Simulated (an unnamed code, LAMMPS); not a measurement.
# How settings change the result for glassy 96B2O3-4CaO (mol %) (117 atoms), part 2 of 3

One fixed geometry of glassy 96B2O3-4CaO (mol %) (117 atoms) is solved on a ladder of settings.

unnamed code; Kohn-Sham DFT, PBE, PAW (set soft_2), plane waves.

The cell: 46 B, 1 Ca and 70 O. The quench rate of 300 K/ps is orders of magnitude faster than experiment. The network of bonds at the start is that of the classical potential that made the cell. Only the Γ point is sampled, in a cell whose shortest periodic width is 11 Å.

So far. Step 4 (Functional revPBE): Forces differ from the reference by 42 meV/Å r.m.s., 5.6 % of their size; the pressure by +2.3 GPa and the gap by +0.076 eV.

## 5. Functional HSE06

HSE06 mixes in a quarter of exact exchange at short range, which counters self-interaction, at a higher cost.

This step: Kohn-Sham DFT, HSE06, PAW (set soft_2), plane waves (unnamed code).

input.yaml reads:

```yaml
crystal:
  lattice:
    - [11.20146, 0.0, 0.0]
    - [0.0, 11.20146, 0.0]
    - [0.0, 0.0, 11.20146]
  atoms:
    [... the 117 atom lines of step 3 ...]
kpoints:
  mp_grid: { grid: [1, 1, 1] }
hamiltonian:
  xc: hse06
scf:
  occupations: { method: fixed }
output:
  forces: true
  stress: true
  populations: true
  dos:
    method: { smearing: { sigma: 0.1 } }
    de: 0.1
    projected: { site_lists: { B: [B], Ca: [Ca], O: [O] } }
  eigenvalues: true
```

Launch:

```
dft run input.yaml --threads 4 --pin off --max-ram 8192MiB --backend cpu --events-out ev --progress --plain --runs-dir out
```

Output:

```text
Warning: output.stress: scf.convergence.dr2_threshold = 1e-7 eV (the SCF's general default) is looser than the 1.6e-9 eV advised for a printed stress (1e-10 eV for each atom of the cell: 117, of which 16 are counted). What an SCF threshold leaves in a stress goes as its square root, and in the free energy as the threshold itself, and one threshold admits the most on a small cell: [...]
Warning: output.stress: scf.exx.energy_threshold = 1e-6 eV is looser than the 1.6e-7 eV advised for a stress under a hybrid functional (1e-8 eV for each atom of the cell: 117, of which 16 are counted). Every SCF of the exchange loop can meet its threshold on dr2 while the loop round them stops early: [...]
exact exchange: scf.exx.singularity resolves to wigner_seitz, which cuts the screened interaction at the faces of the exchange supercell's Wigner-Seitz cell, so that each pair interacts once, at the shortest of its separations (the periodic images that this leaves out come, [...]
[...]
davidson cushion auto → on  (no smearing: the cushion is to keep the highest requested band from converging to the state above it; pin scf.eigensolver.cushion to override)
Crystal: 117 atoms, lattice volume = 1405.477 Å³
Basis set: ecut = 420 eV, 27609 PW (Γ), exchange–correlation on 150×150×150 points (8 copies of the dense FFT grid, shifted against one another)
Bands: 401, of which v1, the nominal top of the filled ones, is band 284 counted from 1 (283 counted from 0)
Symmetry: 1 space group operations
[...]
k-points: 1
[...]
SCF iter   1: F=—  HF=-48799.194277 eV  |F-HF|=—  |Δ(HF+E_count)|=         —  Δρ=4.23e-3  dr2=2.20e-1  ethr=1.77e-3  ⟨swp⟩=10.0  Hψ=2255  notcnv=0
[...]
iter 5 solved again at ethr=1.39e-8 eV; its pass at ethr=3.86e-7 eV (dr2=7.87e-5 eV) is discarded
SCF iter   5: F=-48799.214192 eV  HF=-48799.214107 eV  |F-HF|=8.49e-5  |Δ(HF+E_count)|=   5.04e-4  Δρ=1.09e-4  dr2=7.88e-5  ethr=1.39e-8  ⟨swp⟩=4.0  Hψ=2157  notcnv=0
SCF 1 stopped early in 5 iterations: F = -48799.214192 eV  dr2 = 7.88e-5
[...]
Exchange kernel: α = 0.2500, screened, ω = 0.2079 Å⁻¹, Wigner–Seitz truncation, v(0) = 955.2262 eV·Å³, q-mesh 1×1×1, nearest image of the exchange supercell L = 11.20 Å, pair-density grid 54×54×54, without the augmentation charges, whose exchange is taken in its separable form (sized by the pseudopotential files, 75×75×75 at the most)
Frozen-core exchange: fock
SCF iter   1: F=—  HF=-48793.426452 eV  |F-HF|=—  |Δ(HF+E_count)|=         —  Δρ=8.64e-3  dr2=9.70e-1  ethr=1.39e-7  ⟨swp⟩=12.0  Hψ=2799  notcnv=0
[...]
SCF iter   5: F=—  HF=-48793.302560 eV  |F-HF|=—  |Δ(HF+E_count)|=   4.63e-3  Δρ=3.48e-4  dr2=1.52e-3  ethr=1.39e-7  ⟨swp⟩=6.0  Hψ=1288  notcnv=0
SCF iter   6: F=-48793.302072 eV  HF=-48793.302131 eV  |F-HF|=5.86e-5  |Δ(HF+E_count)|=   4.29e-4  Δρ=8.54e-5  dr2=7.55e-5  ethr=1.39e-7  ⟨swp⟩=4.0  Hψ=1243  notcnv=0
SCF 2 stopped early in 6 iterations: F = -48793.302072 eV  dr2 = 7.55e-5
  Residual-converged pass: ⟨swp⟩=4.0  Hψ=1236  notcnv=0  max |occ|·‖R‖ = 5.2e-6 eV (tolerance 6.7e-6 eV)  dr2=7.71e-5  dr2_onsite=4.66e-6  max |Δocc| = 0.0e0
[...]
hybrid outer 1: dexx = +2.647e-1 eV, tail = 3.59e-4 eV
[...]
Frozen-core exchange: fock
SCF iter   1: F=—  HF=-48793.299467 eV  |F-HF|=—  |Δ(HF+E_count)|=         —  Δρ=4.52e-5  dr2=1.50e-5  ethr=3.16e-7  ⟨swp⟩=7.0  Hψ=968  notcnv=0
[...]
SCF iter   5: F=-48793.299473 eV  HF=-48793.299473 eV  |F-HF|=8.66e-10  |Δ(HF+E_count)|=   3.96e-8  Δρ=6.01e-7  dr2=7.58e-9  ethr=2.37e-11  ⟨swp⟩=3.0  Hψ=1028  notcnv=0
SCF 3 converged in 5 iterations: F = -48793.299473 eV  dr2 = 7.58e-9
[...]
hybrid outer 2: dexx = +6.516e-6 eV, tail = 5.18e-8 eV, Δε = 2.40e-3 eV (about 3.24e-5 eV left of the loop's levels), ΔF = 4.21e-3 eV/Å (tail 2.72e-4)
hybrid SCF converged: 2 outer / 11 inner (+5 warm-up), last move |dexx| = 6.52e-6 eV, tail = 5.18e-8 eV
Stability not checked: this state was not tested for a lower state beside it, because the functional holds exact exchange (a hybrid, or Hartree-Fock), whose exchange loop this test does not read (fock_operator; see scf.lower_state_search)
Free energy (F): -48793.299473 eV
Frozen-core exchange: fock
[...]
Internal energy: -48793.299473 eV  (E = F + TS)
E sigma→0 (E₀):  -48793.299473 eV
Fermi energy:    0.406591 eV
[...]
Σ components = -48793.299473   (vs F -48793.299473, Δ=0.00e0)
--- Forces (eV/Å), atoms counted from 1 ---
  atom   1  B      0.84491843    -1.47201951    -0.78988130
  atom   2  B     -0.51019028    -0.31921000     1.83992017
  atom   3  B     -0.06560200     0.39890121     0.74375879
  atom   4  B     -1.03678084     1.42725835    -0.02399106
[...]
atom 117  O     -0.35015346    -0.14922214    -0.08849537
  max |Σ_I F_I| component: 2.06e-4 eV/Å
--- Stress (GPa, compression-positive) ---
      -11.121802       1.584825      -1.197746
        1.584833     -14.736992      -0.692505
       -1.197747      -0.692508     -14.123340
  P = ⅓ Tr σ = -13.3274 GPa (-133.274 kbar)
--- Band table (eV) ---
[...]
--- Löwdin populations: 117 sites ---
  site symbol       q [e]
     0      B      2.2535
     1      B      2.2672
     2      B      2.2540
[...]
116      O      6.4142
  spilling = 0.009237 (of n_electrons = 568.000000)
```

Run time: 3.3 min. Hardware: 4 threads of AMD EPYC 9R14 (Zen 4), shared host; peak memory 4.4 GiB; 13 min of CPU time.

The program notes that the exchange threshold is loose for the stress and the SCF threshold is loose for the stress.

Forces differ from the reference by 115 meV/Å r.m.s., 16 % of their size; the pressure by -4.5 GPa and the gap by +1.8 eV. It took 3.3 min and 16 cycles; the reference's time can't be set against it, since the two runs asked for unlike analyses.

Read from the output:

```yaml
free_energy: -48793.2995 eV
free_energy_per_atom: -417.0367 eV/atom
scf_cycles: 16
pressure: -13.33 GPa
r_m_s_force_component: 0.7863 eV/Å
longest_force: 3.901 eV/Å
fermi_energy: 0.4066 eV
spacing_of_highest_filled_and_lowest_empty_level: 6.186 eV
spilling_of_the_projection: 0.009237
```

Length of the force by element and coordination:

```csv
element,coordination,atoms,mean length of the force (eV/Å),spread,least,most
B,all,46,1.70,0.815,0.243,3.90
B,3,44,1.68,0.820,0.243,3.90
B,4,2,2.05,0.621,1.43,2.67
Ca,all,1,0.873,0,0.873,0.873
O,all,70,0.724,0.487,0.177,2.36
O,2,62,0.636,0.419,0.177,2.08
O,3,8,1.40,0.438,0.826,2.36
```

Löwdin charges by element and coordination (they lack the spilled electrons, 0.045 e an atom on average):

| element | coordination | atoms | mean charge (e) | spread | least | most |
| --- | --- | --- | --- | --- | --- | --- |
| B | all | 46 | 0.735 | 0.0292 | 0.612 | 0.775 |
| B | 3 | 44 | 0.740 | 0.0192 | 0.670 | 0.775 |
| B | 4 | 2 | 0.632 | 0.0199 | 0.612 | 0.652 |
| Ca | all | 1 | 1.83 | 0 | 1.83 | 1.83 |
| O | all | 70 | -0.434 | 0.0315 | -0.550 | -0.400 |
| O | 2 | 62 | -0.425 | 0.0148 | -0.487 | -0.400 |
| O | 3 | 8 | -0.508 | 0.0302 | -0.550 | -0.456 |

Density of states as counts of states in windows of 1 eV (from the Fermi level), total and the larger projections:

```
from (eV)  to (eV)  total   O p   B p
      -10       -9   25.9  18.3   2.9
       -9       -8   31.9  22.0   6.7
       -8       -7   46.1  31.4  13.2
       -7       -6   13.9   9.5   3.9
       -6       -5   17.3  12.2   4.5
       -5       -4   35.5  26.7   7.4
       -4       -3   52.4  43.7   6.6
       -3       -2   67.1  61.8   3.3
       -2       -1   74.1  71.3   1.4
       -1        0   29.4  28.5   0.4
        0        1    3.2   3.1   0.1
        1        5    0.0   0.0   0.0
```

With fixed occupations the program's Fermi level is the highest filled level; weight inside the gap is the broadening of levels at its edges.

Between -26 and -10 eV lie 169 more states.

The levels nearest the highest filled one (over half full), pooled over k-points and spins:

```
level less the highest filled one (eV)  occupation
                                -0.560           2
                                -0.480           2
                                -0.403           2
                                -0.119           2
                               -0.0148           2
                                     0           2
                                  6.19           0
                                  6.29           0
                                  6.35           0
                                  6.45           0
                                  6.75           0
                                  6.81           0
```

## 6. Own harder PAW set (930 eV)

Another set of potentials is tried, to see how much of the result hangs on them. Both sets freeze the same number of core electrons. Besides, the cutoff goes from 420 to 930 eV.

This step: Kohn-Sham DFT, PBE, PAW (dft set), plane waves (unnamed code).

Changes to input.yaml since step 5:

```diff
@@ -10,3 +10,4 @@
 hamiltonian:
-  xc: hse06
+  xc: pbe
+  pseudopotentials: { kind: paw, source: dft }
 scf:
@@ -18,3 +19,3 @@
   dos:
-    method: { smearing: { sigma: 0.1 } }
+    method: { smearing: { sigma: 0.08 } }
     de: 0.1
```

Output:

```text
[...]
Crystal: 117 atoms, lattice volume = 1405.477 Å³
Basis set: ecut = 930 eV, 90447 PW (Γ), exchange–correlation on 250×250×250 points (8 copies of the dense FFT grid, shifted against one another)
Bands: 401, of which v1, the nominal top of the filled ones, is band 284 counted from 1 (283 counted from 0)
Symmetry: 1 space group operations
[...]
k-points: 1
[...]
SCF iter   1: F=—  HF=-48851.282226 eV  |F-HF|=—  |Δ(HF+E_count)|=         —  Δρ=1.16e-1  dr2=1.73e2  ethr=3.10e-3  ⟨swp⟩=8.0  Hψ=1473  notcnv=0  defer=112
[...]
SCF iter  11: F=—  HF=-48798.683506 eV  |F-HF|=—  |Δ(HF+E_count)|=   2.16e-7  Δρ=4.97e-6  dr2=2.60e-7  ethr=1.78e-10  ⟨swp⟩=2.0  Hψ=571  notcnv=0  defer=115
SCF iter  12: F=-48798.683506 eV  HF=-48798.683506 eV  |F-HF|=5.31e-10  |Δ(HF+E_count)|=   5.28e-8  Δρ=1.03e-6  dr2=1.57e-8  ethr=1.76e-11  ⟨swp⟩=21.0  Hψ=3366  notcnv=0
SCF 1 converged in 12 iterations: F = -48798.683506 eV  dr2 = 1.57e-8
[...]
SCF converged after 12 iterations
Free energy (F): -48798.683506 eV
[...]
Internal energy: -48798.683506 eV  (E = F + TS)
E sigma→0 (E₀):  -48798.683506 eV
Fermi energy:    1.668056 eV
[...]
Σ components = -48798.683506   (vs F -48798.683506, Δ=0.00e0)
--- Forces (eV/Å), atoms counted from 1 ---
  atom   1  B      0.79699156    -1.32831800    -0.74509911
  atom   2  B     -0.44510797    -0.27719276     1.64129212
  atom   3  B     -0.04744098     0.39520566     0.70238147
  atom   4  B     -0.94213850     1.29625214    -0.01506176
[...]
atom 117  O     -0.28554787    -0.07757457    -0.09700555
  max |Σ_I F_I| component: 3.39e-5 eV/Å
--- Stress (GPa, compression-positive) ---
       -6.983220       1.246609      -0.746635
        1.246609     -10.057045      -0.550326
       -0.746635      -0.550326      -9.575930
  P = ⅓ Tr σ = -8.8721 GPa (-88.721 kbar)
--- Band table (eV) ---
[...]
--- Löwdin populations: 117 sites ---
  site symbol       q [e]
     0      B      2.2863
     1      B      2.2986
     2      B      2.2852
[...]
116      O      6.3972
  spilling = 0.008692 (of n_electrons = 568.000000)
```

Elapsed: 50 s, on 4 threads; peak memory 5.7 GiB.

Keys that differ from the reference: hamiltonian.pseudopotentials.kind = "paw" and hamiltonian.pseudopotentials.source = "dft".

Forces differ from the reference by 2.3 meV/Å r.m.s., 0.31 % of their size. It took 50 s and 12 cycles; the reference's time can't be set against it, since the two runs asked for unlike analyses.

## 7. Functional RPBE

This functional strengthens the gradient correction of exchange, which tends to weaken binding against PBE.

This step: Kohn-Sham DFT, RPBE, PAW (set soft_2), plane waves (unnamed code).

input.yaml, the sections that differ from step 6:

```yaml
hamiltonian:
  xc: rpbe
output:
  forces: true
  stress: true
  populations: true
  dos:
    method: { smearing: { sigma: 0.1 } }
    de: 0.1
    projected: { site_lists: { B: [B], Ca: [Ca], O: [O] } }
  eigenvalues: true
# crystal, kpoints, scf: as in step 6
```

Output:

```text
[...]
Crystal: 117 atoms, lattice volume = 1405.477 Å³
Basis set: ecut = 420 eV, 27609 PW (Γ), exchange–correlation on 150×150×150 points (8 copies of the dense FFT grid, shifted against one another)
Bands: 401, of which v1, the nominal top of the filled ones, is band 284 counted from 1 (283 counted from 0)
Symmetry: 1 space group operations
[...]
k-points: 1
[...]
SCF iter   1: F=—  HF=-48979.183662 eV  |F-HF|=—  |Δ(HF+E_count)|=         —  Δρ=4.26e-3  dr2=1.70e-1  ethr=1.77e-3  ⟨swp⟩=6.0  Hψ=1404  notcnv=0  defer=113
[...]
SCF iter   8: F=—  HF=-48979.226214 eV  |F-HF|=—  |Δ(HF+E_count)|=   5.59e-7  Δρ=5.12e-6  dr2=2.77e-7  ethr=1.52e-10  ⟨swp⟩=2.0  Hψ=572  notcnv=0  defer=115
SCF iter   9: F=-48979.226214 eV  HF=-48979.226214 eV  |F-HF|=8.76e-9  |Δ(HF+E_count)|=   3.87e-8  Δρ=1.36e-6  dr2=2.01e-8  ethr=1.76e-11  ⟨swp⟩=19.0  Hψ=2991  notcnv=0
SCF 1 converged in 9 iterations: F = -48979.226214 eV  dr2 = 2.01e-8
[...]
SCF converged after 9 iterations
Free energy (F): -48979.226214 eV
[...]
Internal energy: -48979.226214 eV  (E = F + TS)
E sigma→0 (E₀):  -48979.226214 eV
Fermi energy:    1.837714 eV
[...]
Σ components = -48979.226214   (vs F -48979.226214, Δ=0.00e0)
--- Forces (eV/Å), atoms counted from 1 ---
  atom   1  B      0.82475321    -1.33287442    -0.74956451
  atom   2  B     -0.46095351    -0.27966110     1.66589641
  atom   3  B     -0.04093660     0.41187245     0.70154088
  atom   4  B     -0.95203163     1.30165308    -0.03097642
[...]
atom 117  O     -0.22535654    -0.04705310    -0.08518632
  max |Σ_I F_I| component: 5.87e-5 eV/Å
--- Stress (GPa, compression-positive) ---
       -4.072045       1.174200      -0.591210
        1.174211      -7.071806      -0.474548
       -0.591212      -0.474554      -6.628700
  P = ⅓ Tr σ = -5.9242 GPa (-59.242 kbar)
--- Band table (eV) ---
[...]
--- Löwdin populations: 117 sites ---
  site symbol       q [e]
     0      B      2.3024
     1      B      2.3140
     2      B      2.2996
[...]
116      O      6.3830
  spilling = 0.009154 (of n_electrons = 568.000000)
```

It took 16 s on 4 threads; peak memory 1.9 GiB.

Forces differ from the reference by 56 meV/Å r.m.s., 7.5 % of their size; the pressure by +2.9 GPa and the gap by +0.084 eV.

## 8. R2SCAN+rVV10 (500 eV)

The model changes to r2SCAN+rVV10: the semilocal functional is swapped along with the treatment of dispersion, so the differences belong to both. Besides, the cutoff goes from 420 to 500 eV.

This step: Kohn-Sham DFT, r2SCAN+rVV10, PAW (set soft_2), plane waves (unnamed code).

Changes to input.yaml since step 7:

```diff
@@ -10,3 +10,4 @@
 hamiltonian:
-  xc: rpbe
+  xc: r2scan
+  dispersion: rvv10
 scf:
```

Output:

```text
[...]
Crystal: 117 atoms, lattice volume = 1405.477 Å³
Basis set: ecut = 500 eV, 35729 PW (Γ), exchange–correlation on 384×384×384 points (64 copies of the dense FFT grid, shifted against one another)
Bands: 401, of which v1, the nominal top of the filled ones, is band 284 counted from 1 (283 counted from 0)
Symmetry: 1 space group operations
[...]
k-points: 1
[...]
rVV10 density: all electrons in the spheres
[...]
SCF iter   1: F=—  HF=-48888.480320 eV  |F-HF|=—  |Δ(HF+E_count)|=         —  Δρ=8.16e-3  dr2=8.42e-1  dr2_τ=1.18e1  ethr=1.77e-3  ⟨swp⟩=7.0  Hψ=1427  notcnv=0  defer=113
[...]
SCF iter   8: F=—  HF=-48892.213323 eV  |F-HF|=—  |Δ(HF+E_count)|=   5.19e-6  Δρ=9.25e-6  dr2=1.04e-6  dr2_τ=1.11e-7  ethr=7.67e-10  ⟨swp⟩=2.0  Hψ=571  notcnv=0  defer=115
SCF iter   9: F=-48892.213324 eV  HF=-48892.213324 eV  |F-HF|=1.40e-7  |Δ(HF+E_count)|=   2.11e-7  Δρ=1.51e-6  dr2=5.22e-8  dr2_τ=3.71e-9  ethr=1.76e-11  ⟨swp⟩=18.0  Hψ=3114  notcnv=0
SCF 1 converged in 9 iterations: F = -48892.213324 eV  dr2 = 5.22e-8
[...]
SCF converged after 9 iterations
Free energy (F): -48892.213324 eV
[...]
Internal energy: -48892.213324 eV  (E = F + TS)
E sigma→0 (E₀):  -48892.213324 eV
Fermi energy:    1.279057 eV
[...]
Σ components = -48892.213324   (vs F -48892.213324, Δ=0.00e0)
--- Forces (eV/Å), atoms counted from 1 ---
  atom   1  B      0.79200197    -1.39150688    -0.76126671
  atom   2  B     -0.47859586    -0.31238723     1.75861319
  atom   3  B     -0.04070081     0.37768949     0.71112559
  atom   4  B     -1.02733628     1.37818762    -0.00073836
[...]
atom 117  O     -0.35407673    -0.10462936    -0.12668835
  max |Σ_I F_I| component: 1.00e-4 eV/Å
--- Stress (GPa, compression-positive) ---
      -11.245022       1.407780      -0.978286
        1.407794     -14.590403      -0.641438
       -0.978289      -0.641454     -14.046929
  P = ⅓ Tr σ = -13.2941 GPa (-132.941 kbar)
--- Band table (eV) ---
[...]
--- Löwdin populations: 117 sites ---
  site symbol       q [e]
     0      B      2.2570
     1      B      2.2697
     2      B      2.2562
[...]
116      O      6.4147
  spilling = 0.008948 (of n_electrons = 568.000000)
```

Wall time 1.9 min (4 threads); peak memory 5.1 GiB.

Keys that differ from the reference: hamiltonian.dispersion = "rvv10" and hamiltonian.xc = "r2scan".

Forces differ from the reference by 62 meV/Å r.m.s., 8.4 % of their size; the pressure by -4.4 GPa and the gap by +0.63 eV. It took 1.9 min and 9 cycles; the reference's time can't be set against it, since the two runs asked for unlike analyses.

[end of part 2 of 3]

[Logs are printed without paths, hosts, clocks, repeated set-up lines and the standing remarks that a program may print on its own settings, such as how far it seeks lower states.]

[Hosts, paths, dates, database ids (printed as entryN), source tags and the programs' standing remarks are cut or masked in the printed files.]
